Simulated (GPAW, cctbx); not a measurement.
## How far are the atoms of Cu2IrCl6 from free atoms?

Question: by how much does bonding change the X-ray structure factors of Cu2IrCl6, and what does a routine refinement make of it?

The start was made by putting kin elements into a known structure type; the compound need not exist, or be stable, in this form. All numbers below are calculated.

**1. Relax the structure**

The density hangs on the geometry, so cell and atoms are relaxed first, with the symmetry held. The cutoff is set higher than for the density because stress converges slowly with plane waves.

Settings: GPAW 26.7.0, PBE, 570 eV, 3×3×3 k-points, Fermi–Dirac width 0.05 eV, BFGS to 0.03 eV/Å.

```text
cell
1.0
     0.000000000    4.633000000    4.633000000
     4.633000000    0.000000000    4.633000000
     4.633000000    4.633000000    0.000000000
Ir Cu Cl
1 2 6
Direct
0.000000000 0.000000000 0.000000000
0.250000000 0.250000000 0.250000000
0.750000000 0.750000000 0.750000000
0.764900000 0.235100000 0.764900000
0.235100000 0.764900000 0.764900000
0.235100000 0.764900000 0.235100000
0.764900000 0.235100000 0.235100000
0.764900000 0.764900000 0.235100000
0.235100000 0.235100000 0.764900000
```

```console
$ OMP_NUM_THREADS=1 mpirun -n 4 gpaw python run.py > gpaw.log
```

```text
BFGS:    0      -26.911738        2.893665
BFGS:    1      -27.522356        1.646715
BFGS:    2      -27.865408        0.310850
BFGS:    3      -27.880737        0.047441
BFGS:    4      -27.881098        0.029747
cell  6.5873 6.5873 6.5873  60.00 60.00 60.00
volume 202.121 A^3, largest force 0.006 eV/A, largest stress 0.21 GPa
```

After 4 steps the volume has changed by +1.6 % and the energy by -0.969 eV; the largest stress left is 0.21 GPa. It took 65 s on 4 cores of Arm Neoverse V2 (shared host), peak memory 1.3 GiB.

Relaxed structure: Fm-3m (no. 225), a = 9.3159 Å, b = 9.3159 Å, c = 9.3159 Å, α = 90.00°, β = 90.00°, γ = 90.00°.

```csv
atom,mult.,x,y,z
Ir1,4,0,0,0
Cu1,8,1/4,3/4,3/4
Cl1,24,1/2,0.2529,0
```

**2. Density and charge transfer**

X-rays see the whole electron density, so the PAW density is rebuilt with its core regions. Subtracting spherical free atoms from the same code cancels the cores and leaves the deformation density Δρ, the part due to bonding.

Settings: PBE, 450 eV, 4×4×4 k-points, Fermi–Dirac width 0.05 eV; primitive cell of 9 atoms.

```console
$ OMP_NUM_THREADS=1 mpirun -n 4 gpaw python run.py > gpaw.log
```

```text
|iter:   1|       0s |  -29.982677 | -0.03 |       |
|iter:   2|       2s |  -29.081232 | -1.10 | -1.20 |
|iter:   3|       3s |  -29.134454 | -0.79 | -1.25 |
...
|iter:  10|      11s |  -27.665286c| -5.08 | -3.26 |
|iter:  11|      12s |  -27.665242c| -6.27 | -4.13c|
|iter:  12|      13s |  -27.665243c| -7.42c| -4.66c|
```

```text
grid (70, 70, 70)  electrons 237.000  moved by bonding 1.721 e
deformation density beyond 0.5 A of the nuclei: max 0.507, min -0.803 e/A^3
atom        x       y       z   Voronoi charge  moment
Ir1    0.0000  0.0000  0.0000      0.125       0.00
Cu2    0.2500  0.2500  0.2500      0.385       0.00
Cu3    0.7500  0.7500  0.7500      0.385       0.00
Cl4    0.7529  0.2471  0.7529     -0.149       0.00
Cl5    0.2471  0.7529  0.7529     -0.149       0.00
Cl6    0.2471  0.7529  0.2471     -0.149       0.00
Cl7    0.7529  0.2471  0.2471     -0.149       0.00
Cl8    0.7529  0.7529  0.2471     -0.149       0.00
Cl9    0.2471  0.2471  0.7529     -0.149       0.00
mean inner potential of superposed free atoms 12.322 V
total magnetic moment 0.000 muB
```

Deformation density in a plane through the shortest contact of the Ir atom at the origin, in 0.01 e/Å³ (clipped at ±99); x from -1.6 to 3.9 Å, y from 2.4 down to -2.4 Å:

```text
  0   2   5   6   .   .   6   4   1   0   0   0   0   1   2   4
  0   1   1  -3   .   .  -1   1   0   0   0   0   0   1   2   5
  0   0   1   3   5   5   2   0   0   0   0   0   0   0   1   0
  0  -1   0   4   7   6   3   0  -1   0   1   2   1   0   0  -1
  1   1  -1  -3 -32 -22  -1  -1   1   1   2   6   3   0  -1  -1
  4   6  -6  10   .  -3   1  -4   7   0  -4   .  -1  -3  -2  -1
  5   8 -27 -71   .   . -69 -14  11  -1   .   . -11  -6  -2  -1
  4   6  -7  11   .  -5   1  -3   7   0  -4   .  -1  -3  -2  -1
  1   1  -1  -3 -32 -21  -2  -1   1   1   2   6   3   0  -1  -1
  0  -1   0   4   6   6   3   0  -1   0   1   2   1   0   0  -1
  0   0   1   3   5   4   2   0   0   0   0   0   0   0   1   0
  0   1   1  -4   .   .  -1   1   0   0   0   0   0   1   2   5
  0   2   5   6   .   .   6   4   1   0   0   0   0   1   2   4
```

Atoms in or within 0.15 Å of the plane: Ir (0.0, 0.0), Cl (2.3, 0.0), Cl (0.0, 2.3), Cl (0.0, -2.3) Å. Dots mark points within about 0.45 Å of a nucleus; large values next to them are atomic features.

Cl gains most (-0.15 e) and Cu loses most (+0.39 e), as electronegativity suggests. Such charges fall far short of formal ones, since overlapping free atoms already put density on their neighbours. Along the shortest contact from the Ir atom at the map's origin, Ir–Cl at 2.30 Å, Δρ is +0.03 e/Å³ at the midpoint and highest, +0.12, 1.37 Å from Ir (points within 0.5 Å of a nucleus left out): little sits at the middle, as in a polar contact, whose build-up shifts to the more electronegative atom. At the midpoints of other shortest contacts it is -0.01 (Cl–Cl, 3.25 Å) and 0.00 (Cu–Cl, 3.29 Å) e/Å³. Point values carry grid noise of about 0.01 e/Å³. The run needed 12 iterations, 20 s.

**3. Structure factors**

The Fourier components of Δρ, added to those of the free atoms, give the static X-ray structure factors; the Mott–Bethe relation turns them into the Fourier components V of the potential that fast electrons feel.

```text
static structure factors of the conventional cell: F in electrons, V (Mott-Bethe) in volts
   h  k  l      d  |F| table  |F| free   |F| DFT   change   |V| free  |V| DFT  change %
   1  1  1  5.3785   300.260   300.328   300.519    0.191     2.490    2.459     -1.3
   0  2  0  4.6579   194.727   195.127   196.917    1.790     2.087    1.867    -10.6
   0  2  2  3.2937   370.096   369.190   366.863   -2.327     2.152    2.295      6.6
   1  3  1  2.8088   265.774   265.564   265.820    0.256     1.786    1.775     -0.6
   2  2  2  2.6893   225.255   224.757   225.684    0.927     4.386    4.348     -0.9
   0  4  0  2.3290   717.456   716.338   716.803    0.465     7.112    7.098     -0.2
   1  3  3  2.1372   242.215   241.881   241.444   -0.437     1.388    1.400      0.8
   0  4  2  2.0831   158.864   160.040   160.084    0.044     1.271    1.270     -0.1
   2  4  2  1.9016   328.695   326.926   327.792    0.866     1.576    1.559     -1.1
   3  3  3  1.7928   223.834   223.522   222.742   -0.779     1.129    1.143      1.3
   1  5  1  1.7928   247.352   247.090   246.847   -0.243     1.429    1.433      0.3
   0  4  4  1.6468   615.876   615.028   614.881   -0.148     5.108    5.111      0.0
   1  5  3  1.5747   230.334   230.114   229.790   -0.324     1.200    1.205      0.4
   2  4  4  1.5526   145.504   146.355   145.910   -0.445     0.888    0.894      0.7
```

The largest X-ray change is -2.33 e on 022, 0.6 % of |F|. For electrons V goes as (Z − F)/g², so a change of F counts against Z − F, which is small at low angle and wherever the atoms' terms cancel: |V| of 020 moves by -10.6 % (2.09 to 1.87 V) against +0.9 % in |F|. The tabulated Hartree–Fock atoms differ from the free DFT atoms by up to 1.77 e, so the choice of reference atom matters too.

**4. Refining ordinary atoms against data with bonding**

Routine crystallography fits spherical atoms. To see the bias, intensities are simulated from tabulated atoms plus the DFT change ΔF, so that bonding alone can misfit (9376 reflections of the full sphere, merged to the counts below, to 0.45 Å, 1 % proportional noise plus counting noise, assumed isotropic U as listed, Δρ smeared by the mean U) and refined with cctbx over different ranges.

| range | data | R1 | GooF | U Ir1 (true 0.0026) | U Cu1 (true 0.0037) | U Cl1 (true 0.0044) | largest shift (Å) | Δρ max, min (e/Å³) |
| --- | --- | --- | --- | --- | --- | --- | --- | --- |
| all data | 285 | 0.0025 | 1.27 | 0.0026 | 0.0037 | 0.0044 | 0.0001 | 0.47, -0.77 |
| low resolution, d > 0.84 | 56 | 0.0025 | 1.63 | 0.0026 | 0.0036 | 0.0043 | 0.0008 | 0.13, -0.21 |
| high order, d < 0.75 | 209 | 0.0023 | 1.06 | 0.0026 | 0.0037 | 0.0044 | 0.0001 | 0.35, -0.53 |
| occupancies free, d > 0.7 | 90 | 0.0026 | 1.68 | 0.0026 | 0.0037 | 0.0045 | 0.0003 | 0.20, -0.44 |

With all data GooF is 1.27, diluted by the many high-angle data; the misfit shows at low resolution; the top residual peak lies 0.54 Å from Ir and 2.04 Å from Cl. No U is off by more than 3 s.u. at low resolution. With Ir1 held at 1 and the scale free, the other occupancies refine to Cu1 1.000(0.002) and Cl1 1.001(0.002), within three s.u. of full.

**5. Answer**

Bonding moves 1.72 e in the primitive cell of Cu2IrCl6 and changes the structure factors of the conventional cell in the table above by at most 2.33 e (022, 0.6 %), and among reflections above 2 % of the strongest by up to 0.9 % (020). The shortest bond, Ir–Cl, has Δρ = +0.03 e/Å³ at its midpoint, low for a shared bond; with the charge transfer this is a polar contact. With all data GooF is 1.27, diluted by the many high-angle data. Limits: static density, frozen cores, no spin–orbit coupling; no Hubbard U on Cu.

[Outputs are excerpts: Python notices, other lines and further rows are left out; steps that failed or that the build refused (PBEsol, TPSS) are not shown.]

[Logs are printed without paths, hosts, clocks, repeated set-up lines and the standing remarks that a program may print on its own settings, such as how far it seeks lower states.]
